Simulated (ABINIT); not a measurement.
## SiTe2 (Fm-3m): zone-centre phonons

Aim: the zone-centre modes of SiTe2 (Fm-3m).

Program: ABINIT 10.8.3. Level of theory: DFT LDA, scalar-relativistic, plane waves, HGH norm-conserving pseudopotentials. Results are calculated unless marked as measured.

The structure was built from a prototype and need not be the compound's stable phase.

### 1. Starting point

Symmetry: Fm-3m, No. 225, cubic system. Conventional cell: a = 6.208 Å, b = 6.208 Å, c = 6.208 Å, α = 90.00°, β = 90.00°, γ = 90.00°. Nearest to Si lie 8 Te at 2.69 Å. Nearest to Te lie 4 Si at 2.69 Å and 6 Te at 3.10 Å. Farther neighbours and most contacts between anions are not listed.

### 2. A probe with smearing

A first run with smearing and empty bands tells whether the crystal has a gap, which decides between fixed occupations and smearing later on.

Contents of probe.abi:

```
# ground state
tolvrs 1.0d-08
prtden 1
prtwf 1

# basis, mesh and filling
ecut 20.0
ixc 7
ngkpt 6 6 6
nshiftk 1
shiftk 0.0 0.0 0.0
istwfk *1
occopt 7
tsmear 0.005
nband 14
nstep 100
diemac 9.0
prtebands 0
prtgsr 0

# cell and atoms
acell 3*1.0 Angstrom
rprim 
    0.0 3.10418 3.10418
    3.10418 0.0 3.10418
    3.10418 3.10418 0.0
ntypat 2
znucl 14 52
natom 3
typat 1 2 2
xred 
    0.0 0.0 0.0
    0.25 0.25 0.25
    0.75 0.75 0.75
pp_dirpath "./pseudo"
pseudos "Si.hgh, Te.hgh"
```

Run with:

```
OMP_NUM_THREADS=1 mpirun -n 2 abinit probe.abi > probe.log
```

Numbers of over 12 decimals in the logs are rounded to 6 here.

probe.abo, the main output file:

```text
[banners, grids, parts of the stress and lines that vanish by symmetry left out]
- input  file    -> probe.abi
- output file    -> probe.abo
- root for input  files -> probei
[...]
Symmetries : space group Fm -3 m (#225); Bravais cF (face-center cubic)
[...]
mpw =        1759          nfft =       46656          nkpt =          16
[...]
== DATASET  1 ==================================================================
[...]
cutoff_energies: {ecut:  20.0, pawecutdg:  -1.0, }
[...]
Exchange-correlation functional for the present dataset will be:
  LDA: Perdew-Wang 92 LSD fit to Ceperley-Alder data - ixc=7
[...]
ETOT  1  -20.331055343130    -2.033E+01 2.531E-02 7.806E+01
 ETOT  2  -20.356086694720    -2.503E-02 3.051E-03 6.938E+00
 ETOT  3  -20.357771115699    -1.684E-03 1.033E-03 3.272E-01
 ETOT  4  -20.357826743549    -5.563E-05 1.246E-03 5.915E-03
 ETOT  5  -20.357827377841    -6.343E-07 3.842E-04 1.783E-05
 ETOT  6  -20.357827380552    -2.712E-09 3.092E-04 1.359E-07
 ETOT  7  -20.357827380583    -3.118E-11 6.461E-05 2.264E-10
 At SCF step    7       vres2   =  2.26E-10 < tolvrs=  1.00E-08 =>converged.
[...]
sigma(1 1)= -9.89183573E-04  sigma(3 2)=  0.00000000E+00
  sigma(2 2)= -9.89183573E-04  sigma(3 1)=  0.00000000E+00
  sigma(3 3)= -9.89183573E-04  sigma(2 1)=  0.00000000E+00
[...]
convergence: {deltae: -3.118E-11, res2:  2.264E-10, residm:  6.461E-05, diffor: null, }
etotal    :  -2.03578274E+01
[...]
sigma(1 1)= -9.89183573E-04  sigma(3 2)=  0.00000000E+00
  sigma(2 2)= -9.89183573E-04  sigma(3 1)=  0.00000000E+00
  sigma(3 3)= -9.89183573E-04  sigma(2 1)=  0.00000000E+00
[...]
- sigma(1 1)= -2.91027855E+01  sigma(3 2)=  0.00000000E+00
- sigma(2 2)= -2.91027855E+01  sigma(3 1)=  0.00000000E+00
- sigma(3 3)= -2.91027855E+01  sigma(2 1)=  0.00000000E+00
[...]
fcart     -0.0000000000E+00 -0.0000000000E+00 -0.0000000000E+00
           strten     -9.8918357302E-04 -9.8918357302E-04 -9.8918357302E-04
================================================================================

[key lines of the parts left out:]
pressure_GPa:   2.9103E+01
```

Run time: 20 s. Hardware: 2 MPI ranks of AMD EPYC (Zen 3), shared host.

This step gave:

| Property | Result |
| --- | --- |
| volume per atom | 19.94 Å³ |
| pressure | 29.10 GPa |
| gap on the k-mesh | 0 eV |

No gap opens on this mesh, so smearing is kept; the printed pressure holds the stress of the finite basis too.

### 3. Rough relaxation

The typed start is rough, so a first relaxation with smearing and loose thresholds takes it towards rest cheaply.

Contents of prerelax.abi:

```
# relaxation
ionmov 2
optcell 2
dilatmx 1.15
chkdilatmx 0
ntime 40
tolmxf 3.0d-04
tolvrs 1.0d-10
prtwf 0
prtden 0
chksymtnons 0

# basis, mesh and filling
ecut 21.0
ecutsm 3.0
ixc 7
ngkpt 4 4 4
nshiftk 1
shiftk 0.0 0.0 0.0
istwfk *1
occopt 7
tsmear 0.005
nband 14
nstep 100
diemac 1000000.0
prtebands 0
prtgsr 0

# cell and atoms
acell 3*1.0 Angstrom
rprim 
    0.0 3.10418 3.10418
    3.10418 0.0 3.10418
    3.10418 3.10418 0.0
ntypat 2
znucl 14 52
natom 3
typat 1 2 2
xred 
    0.0 0.0 0.0
    0.25 0.25 0.25
    0.75 0.75 0.75
pp_dirpath "./pseudo"
pseudos "Si.hgh, Te.hgh"
```

Run with:

```
OMP_NUM_THREADS=1 mpirun -n 2 abinit prerelax.abi > prerelax.log
```

prerelax.abo, the main output file:

```text
[banners, grids, parts of the stress and lines that vanish by symmetry left out]
- input  file    -> prerelax.abi
- output file    -> prerelax.abo
- root for input  files -> prerelaxi
[...]
Symmetries : space group Fm -3 m (#225); Bravais cF (face-center cubic)
[...]
mpw =        2840          nfft =       64000          nkpt =           8
[...]
== DATASET  1 ==================================================================
[...]
cutoff_energies: {ecut:  21.0, pawecutdg:  -1.0, }
[...]
Exchange-correlation functional for the present dataset will be:
  LDA: Perdew-Wang 92 LSD fit to Ceperley-Alder data - ixc=7
[...]
ETOT  1  -20.327774407487    -2.033E+01 2.581E-02 1.258E+02
 ETOT  2  -20.358693326579    -3.092E-02 1.720E-02 7.007E+00
 ETOT  3  -20.359954567164    -1.261E-03 1.016E-03 4.322E-01
 ETOT  4  -20.360000146340    -4.558E-05 1.528E-04 1.450E-02
[...]
ETOT  7  -20.408111448548     5.258E-13 1.637E-10 4.200E-12
 At SCF step    7       vres2   =  4.20E-12 < tolvrs=  1.00E-10 =>converged.
[...]
sigma(1 1)= -1.77563888E-06  sigma(3 2)=  0.00000000E+00
  sigma(2 2)= -1.77563888E-06  sigma(3 1)=  0.00000000E+00
  sigma(3 3)= -1.77563888E-06  sigma(2 1)=  0.00000000E+00
[...]
convergence: {deltae:  5.258E-13, res2:  4.200E-12, residm:  1.637E-10, diffor: null, }
etotal    :  -2.04081114E+01
[...]
At Broyd/MD step   5, gradients are converged :
[...]
sigma(1 1)= -1.77563888E-06  sigma(3 2)=  0.00000000E+00
  sigma(2 2)= -1.77563888E-06  sigma(3 1)=  0.00000000E+00
  sigma(3 3)= -1.77563888E-06  sigma(2 1)=  0.00000000E+00
[...]
- sigma(1 1)= -5.22410995E-02  sigma(3 2)=  0.00000000E+00
- sigma(2 2)= -5.22410995E-02  sigma(3 1)=  0.00000000E+00
- sigma(3 3)= -5.22410995E-02  sigma(2 1)=  0.00000000E+00
[...]
fcart     -0.0000000000E+00 -0.0000000000E+00 -0.0000000000E+00
           strten     -1.7756388796E-06 -1.7756388796E-06 -1.7756388796E-06
================================================================================

[key lines of the parts left out:]
pressure_GPa:   5.2241E-02
Total energy (etotal) [Ha]= -2.04081114485479E+01
```

The job ended after 54 s (2 MPI ranks; 1.8 min of CPU time).

The steps of the relaxation:

```csv
step,energy less that of the first step (eV),largest force (eV/Å),volume (Å³)
1,0.0000,0.0000,59.82
2,-0.7181,0.0000,65.11
3,-1.2643,0.0000,74.72
4,-1.3068,0.0000,78.05
5,-1.3091,0.0000,79.00
```

```csv
"conventional cell, symmetrised",before,after,change
a (Å),6.208,6.811,+9.7 %
b (Å),6.208,6.811,+9.7 %
c (Å),6.208,6.811,+9.7 %
volume (Å³/atom),19.94,26.33,+32.1 %
```

Final coordinates:

```
Si Te
1.0
     0.00000    3.40564    3.40564
     3.40564    0.00000    3.40564
     3.40564    3.40564    0.00000
Si Te
1 2
Direct
  0.00000 0.00000 0.00000
  0.25000 0.25000 0.25000
  0.75000 0.75000 0.75000
```

This step gave:

* volume per atom: 26.33 Å³
* pressure: 0.05224 GPa

The volume changes by +32.1 % in this run and stands +32.1 % from the first cell.

### 4. Rough relaxation

The cell changed much, so the rough relaxation is repeated on a basis made for the new cell.

prerelax.abi, as its differences from that of step 3:

```diff
@@ -31,5 +31,5 @@
 rprim 
-    0.0 3.10418 3.10418
-    3.10418 0.0 3.10418
-    3.10418 3.10418 0.0
+    0.0 3.405639673 3.405639673
+    3.405639673 0.0 3.405639673
+    3.405639673 3.405639673 0.0
 ntypat 2
```

prerelax.abo, the main output file:

```text
[banners, grids, parts of the stress and lines that vanish by symmetry left out]
- input  file    -> prerelax.abi
- output file    -> prerelax.abo
- root for input  files -> prerelaxi
[...]
Symmetries : space group Fm -3 m (#225); Bravais cF (face-center cubic)
[...]
mpw =        3750          nfft =       91125          nkpt =           8
[...]
== DATASET  1 ==================================================================
[...]
cutoff_energies: {ecut:  21.0, pawecutdg:  -1.0, }
[...]
Exchange-correlation functional for the present dataset will be:
  LDA: Perdew-Wang 92 LSD fit to Ceperley-Alder data - ixc=7
[...]
ETOT  1  -20.390191419257    -2.039E+01 1.363E-02 6.641E+01
 ETOT  2  -20.407577240811    -1.739E-02 1.488E-03 4.051E+00
 ETOT  3  -20.408061492459    -4.843E-04 3.439E-04 5.988E-01
 ETOT  4  -20.408108316606    -4.682E-05 6.499E-05 5.395E-02
 ETOT  5  -20.408111426841    -3.110E-06 1.754E-05 1.339E-04
 ETOT  6  -20.408111439841    -1.300E-08 5.574E-06 1.332E-06
 ETOT  7  -20.408111439995    -1.539E-10 1.738E-06 6.637E-09
 ETOT  8  -20.408111439995    -3.659E-13 5.282E-07 1.039E-10
 ETOT  9  -20.408111439996    -7.816E-14 1.687E-07 3.325E-13
 At SCF step    9       vres2   =  3.32E-13 < tolvrs=  1.00E-10 =>converged.
[...]
sigma(1 1)= -1.77553714E-06  sigma(3 2)=  0.00000000E+00
  sigma(2 2)= -1.77553714E-06  sigma(3 1)=  0.00000000E+00
  sigma(3 3)= -1.77553714E-06  sigma(2 1)=  0.00000000E+00
[...]
convergence: {deltae: -7.816E-14, res2:  3.325E-13, residm:  1.687E-07, diffor: null, }
etotal    :  -2.04081114E+01
[...]
At Broyd/MD step   1, gradients are converged :
[...]
sigma(1 1)= -1.77553714E-06  sigma(3 2)=  0.00000000E+00
  sigma(2 2)= -1.77553714E-06  sigma(3 1)=  0.00000000E+00
  sigma(3 3)= -1.77553714E-06  sigma(2 1)=  0.00000000E+00
[...]
- sigma(1 1)= -5.22381063E-02  sigma(3 2)=  0.00000000E+00
- sigma(2 2)= -5.22381063E-02  sigma(3 1)=  0.00000000E+00
- sigma(3 3)= -5.22381063E-02  sigma(2 1)=  0.00000000E+00
[...]
fcart     -0.0000000000E+00 -0.0000000000E+00 -0.0000000000E+00
           strten     -1.7755371448E-06 -1.7755371448E-06 -1.7755371448E-06
================================================================================

[key lines of the parts left out:]
pressure_GPa:   5.2238E-02
Total energy (etotal) [Ha]= -2.04081114399955E+01
```

The job ended after 19 s (2 MPI ranks; 36 s of CPU time).

Little changed from the start: no atom moved by 0.005 Å and no cell edge by 0.1 %.

The volume changes by +0.0 % in this run and stands +32.1 % from the first cell.

### 5. Relaxing the cell and atoms

The harmonic expansion needs vanishing forces, and a free crystal bears no stress, so cell and atoms are brought to rest. Stress is more sensitive to the basis than forces are: the last 3 Ha under the cutoff are smoothed with ecutsm, and the cutoff is raised above that of the later runs.

Contents of relax.abi:

```
# relaxation
ionmov 2
optcell 2
dilatmx 1.08
ntime 40
tolmxf 1.0d-05
tolvrs 1.0d-14
prtwf 0
prtden 0
chksymtnons 0

# basis, mesh and filling
ecut 26.0
ecutsm 3.0
ixc 7
ngkpt 6 6 6
nshiftk 1
shiftk 0.0 0.0 0.0
istwfk *1
occopt 6
tsmear 0.01
nband 14
nstep 100
diemac 1000000.0
prtebands 0
prtgsr 0

# cell and atoms
acell 3*1.0 Angstrom
rprim 
    0.0 3.405639675 3.405639675
    3.405639675 0.0 3.405639675
    3.405639675 3.405639675 0.0
ntypat 2
znucl 14 52
natom 3
typat 1 2 2
xred 
    0.0 0.0 0.0
    0.25 0.25 0.25
    0.75 0.75 0.75
pp_dirpath "./pseudo"
pseudos "Si.hgh, Te.hgh"
```

Run with:

```
OMP_NUM_THREADS=1 mpirun -n 2 abinit relax.abi > relax.log
```

relax.abo, the main output file:

```text
[banners, grids, parts of the stress and lines that vanish by symmetry left out]
- input  file    -> relax.abi
- output file    -> relax.abo
- root for input  files -> relaxi
[...]
Symmetries : space group Fm -3 m (#225); Bravais cF (face-center cubic)
[...]
mpw =        4279          nfft =      110592          nkpt =          16
[...]
== DATASET  1 ==================================================================
[...]
cutoff_energies: {ecut:  26.0, pawecutdg:  -1.0, }
[...]
Exchange-correlation functional for the present dataset will be:
  LDA: Perdew-Wang 92 LSD fit to Ceperley-Alder data - ixc=7
[...]
ETOT  1  -20.387546794616    -2.039E+01 2.534E-02 7.489E+01
 ETOT  2  -20.407736890481    -2.019E-02 4.731E-03 5.052E+00
 ETOT  3  -20.408233381517    -4.965E-04 6.058E-04 8.110E-01
 ETOT  4  -20.408289901434    -5.652E-05 1.753E-04 6.737E-02
 ETOT  5  -20.408293019132    -3.118E-06 1.325E-04 1.936E-04
[...]
At SCF step   10       vres2   =  8.25E-16 < tolvrs=  1.00E-14 =>converged.
[...]
sigma(1 1)= -1.98897826E-06  sigma(3 2)=  0.00000000E+00
  sigma(2 2)= -1.98897826E-06  sigma(3 1)=  0.00000000E+00
  sigma(3 3)= -1.98897826E-06  sigma(2 1)=  0.00000000E+00
[...]
convergence: {deltae:  1.172E-13, res2:  8.249E-16, residm:  2.182E-06, diffor: null, }
etotal    :  -2.04082930E+01
[...]
ETOT  1  -20.408293194225    -2.041E+01 5.829E-07 1.293E-04
[...]
At SCF step    7       vres2   =  1.32E-15 < tolvrs=  1.00E-14 =>converged.
[...]
sigma(1 1)= -1.64970952E-06  sigma(3 2)=  0.00000000E+00
  sigma(2 2)= -1.64970952E-06  sigma(3 1)=  0.00000000E+00
  sigma(3 3)= -1.64970952E-06  sigma(2 1)=  0.00000000E+00
[...]
convergence: {deltae: -1.776E-13, res2:  1.322E-15, residm:  6.760E-08, diffor: null, }
etotal    :  -2.04082932E+01
[...]
ETOT  1  -20.408293359419    -2.041E+01 1.344E-08 3.063E-03
[...]
ETOT  7  -20.408293587463     1.066E-14 6.306E-12 3.562E-14
 ETOT  8  -20.408293587464    -3.801E-13 8.023E-13 2.074E-16
 At SCF step    8       vres2   =  2.07E-16 < tolvrs=  1.00E-14 =>converged.
[...]
sigma(1 1)= -2.63821721E-09  sigma(3 2)=  0.00000000E+00
  sigma(2 2)= -2.63821721E-09  sigma(3 1)=  0.00000000E+00
  sigma(3 3)= -2.63821721E-09  sigma(2 1)=  0.00000000E+00
[...]
convergence: {deltae: -3.801E-13, res2:  2.074E-16, residm:  8.023E-13, diffor: null, }
etotal    :  -2.04082936E+01
[...]
At Broyd/MD step   3, gradients are converged :
[...]
sigma(1 1)= -2.63821721E-09  sigma(3 2)=  0.00000000E+00
  sigma(2 2)= -2.63821721E-09  sigma(3 1)=  0.00000000E+00
  sigma(3 3)= -2.63821721E-09  sigma(2 1)=  0.00000000E+00
[...]
- sigma(1 1)= -7.76190301E-05  sigma(3 2)=  0.00000000E+00
- sigma(2 2)= -7.76190300E-05  sigma(3 1)=  0.00000000E+00
- sigma(3 3)= -7.76190300E-05  sigma(2 1)=  0.00000000E+00
[...]
fcart     -0.0000000000E+00 -0.0000000000E+00 -0.0000000000E+00
           strten     -2.6382172089E-09 -2.6382172063E-09 -2.6382172072E-09
================================================================================

[key lines of the parts left out:]
pressure_GPa:   7.7619E-05
Total energy (etotal) [Ha]= -2.04082935874638E+01
```

Elapsed: 1.9 min, on 2 MPI ranks.

Little changed from the start: no atom moved by 0.005 Å and no cell edge by 0.1 %.

This step gave:

```
volume per atom : 26.36 Å³
pressure        : 7.76e-5 GPa
```

The volume changes by +0.1 % in this run and stands +32.2 % from the first cell.

### 6. Self-consistent run for the response

First-order wavefunctions inherit every error of the ground state, hence the very tight tolvrs. Smearing stays on, as the first look found no gap above 0.3 eV.

Contents of gs.abi:

```
# ground state
tolvrs 1.0d-16
prtden 1
prtwf 1

# basis, mesh and filling
ecut 20.0
ixc 7
ngkpt 6 6 6
nshiftk 1
shiftk 0.0 0.0 0.0
istwfk *1
occopt 6
tsmear 0.01
nband 14
nstep 100
diemac 1000000.0
prtebands 0
prtgsr 0

# cell and atoms
acell 3*1.0 Angstrom
rprim 
    0.0 3.406832056 3.406832056
    3.406832056 0.0 3.406832056
    3.406832056 3.406832056 0.0
ntypat 2
znucl 14 52
natom 3
typat 1 2 2
xred 
    0.0 0.0 0.0
    0.25 0.25 0.25
    0.75 0.75 0.75
pp_dirpath "./pseudo"
pseudos "Si.hgh, Te.hgh"
```

Run with:

```
OMP_NUM_THREADS=1 mpirun -n 2 abinit gs.abi > gs.log
```

gs.abo, the main output file:

```text
[banners, grids, parts of the stress and lines that vanish by symmetry left out]
- input  file    -> gs.abi
- output file    -> gs.abo
- root for input  files -> gsi
[...]
Symmetries : space group Fm -3 m (#225); Bravais cF (face-center cubic)
[...]
mpw =        2301          nfft =       64000          nkpt =          16
[...]
== DATASET  1 ==================================================================
[...]
cutoff_energies: {ecut:  20.0, pawecutdg:  -1.0, }
[...]
Exchange-correlation functional for the present dataset will be:
  LDA: Perdew-Wang 92 LSD fit to Ceperley-Alder data - ixc=7
[...]
ETOT  1  -20.390071025738    -2.039E+01 2.523E-02 4.288E+01
 ETOT  2  -20.407255308141    -1.718E-02 3.197E-03 2.681E+00
 ETOT  3  -20.407696266413    -4.410E-04 3.280E-04 4.598E-01
 ETOT  4  -20.407750724422    -5.446E-05 7.934E-05 3.963E-02
 ETOT  5  -20.407753906640    -3.182E-06 6.185E-05 9.988E-05
[...]
ETOT 10  -20.407753917798    -1.528E-13 5.643E-07 3.973E-16
 ETOT 11  -20.407753917797     3.055E-13 4.720E-07 4.459E-18
 At SCF step   11       vres2   =  4.46E-18 < tolvrs=  1.00E-16 =>converged.
[...]
sigma(1 1)=  5.34442463E-06  sigma(3 2)=  0.00000000E+00
  sigma(2 2)=  5.34442463E-06  sigma(3 1)=  0.00000000E+00
  sigma(3 3)=  5.34442463E-06  sigma(2 1)=  0.00000000E+00
[...]
convergence: {deltae:  3.055E-13, res2:  4.459E-18, residm:  4.720E-07, diffor: null, }
etotal    :  -2.04077539E+01
[...]
sigma(1 1)=  5.34442463E-06  sigma(3 2)=  0.00000000E+00
  sigma(2 2)=  5.34442463E-06  sigma(3 1)=  0.00000000E+00
  sigma(3 3)=  5.34442463E-06  sigma(2 1)=  0.00000000E+00
[...]
- sigma(1 1)=  1.57238401E-01  sigma(3 2)=  0.00000000E+00
- sigma(2 2)=  1.57238401E-01  sigma(3 1)=  0.00000000E+00
- sigma(3 3)=  1.57238401E-01  sigma(2 1)=  0.00000000E+00
[...]
fcart     -3.2760391165E-32  3.2760391165E-32 -3.2760391165E-32
           strten      5.3444246256E-06  5.3444246256E-06  5.3444246256E-06
================================================================================

[key lines of the parts left out:]
pressure_GPa:  -1.5724E-01
```

Run time: 26 s. Hardware: 2 MPI ranks; 50 s of CPU time.

Numbers from this step:

```
pressure : -0.1572 GPa
```

The cell stands at -0.16 GPa: the relaxation ran with a smoothed and higher cutoff, and the difference is a stress of the finite basis.

(Part 1 of 2 ends here.)

[Host names and launcher messages were left out of these logs when they were recorded.]

[Logs are printed without paths, hosts, clocks, repeated set-up lines and the standing remarks that a program may print on its own settings, such as how far it seeks lower states.]

[Hosts, paths, dates, database ids (printed as entryN), source tags and the programs' standing remarks are cut or masked in the printed files.]
